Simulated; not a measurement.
Entries from a set of simulations; values are calculated unless marked as measured.

## 4-layer 1T-NiS2 (AA) in a perpendicular field

The cell holds 12 atoms: 8 S and 4 Ni. Cell: a = 3.355 Å, b = 3.355 Å, c = 33.700 Å, α = 90.0°, β = 90.0°, γ = 120.0°. Regions: layer 1: 1T-NiS2, 3 atoms (2 S and 1 Ni); layer 2: 1T-NiS2, 3 atoms (2 S and 1 Ni); layer 3: 1T-NiS2, 3 atoms (2 S and 1 Ni); layer 4: 1T-NiS2, 3 atoms (2 S and 1 Ni). Vacuum lies along c.

```xyz
12
Lattice="3.3553 0.0000 0.0000 -1.6776 2.9057 0.0000 0.0000 0.0000 33.6998" Properties=species:S:1:pos:R:3
S     1.6776    0.9686    9.0000
Ni    0.0000    0.0000   10.1745
S     0.0000    1.9372   11.3163
S     1.6776    0.9686   13.4684
Ni    0.0000    0.0000   14.6230
S     0.0000    1.9372   15.7821
S     1.6776    0.9686   17.9177
Ni    0.0000    0.0000   19.0768
S     0.0000    1.9372   20.2313
S     1.6776    0.9686   22.3835
Ni    0.0000    0.0000   23.5253
S     0.0000    1.9372   24.6998
```

```
method                                     : plane-wave DFT, PBE-D3(BJ), built-in PAW (set soft_1); PAW set soft_1 (and 1 further level or step)
program                                    : unnamed code
settings of one run                        : cutoff 420 eV, 18×18×1 k-mesh, Fermi-Dirac occupations, smearing width 0.02585 eV, 4 layers, stack 4-layer 1T-NiS2 (AA), PAW set soft 1
cost                                       : 6 runs, 6.2 min in all on 4 threads of Intel Xeon Platinum 8375C at 2.90GHz (Ice Lake), shared host (the runs of this entry)
notes                                      : This run has no spin polarisation, although Ni can carry a moment. The program’s warnings: xc potential rough in thin density. The main runs have no spin polarisation; a magnetic state could lie lower and would change these results.
gap without field                          : none
work function, upper face                  : 5.55 eV
equivalent conductor thickness, atoms held : 17.8 Å
```

The induced dipole equals that of a perfect conductor 17.78 Å thick, while the outer atoms lie 15.70 Å apart. There is no gap over 0.03 eV, with or without the field.

[Logs are printed without paths, hosts, clocks, repeated set-up lines and the standing remarks that a program may print on its own settings, such as how far it seeks lower states.]

[Hosts, paths, dates, database ids (printed as entryN), source tags and the programs' standing remarks are cut or masked in the printed files.]

[Maps of the electrostatic potential energy from the program leave out the sawtooth potential of an applied field or a dipole correction, so their vacuum need not be flat; planar profiles and work functions include it.]
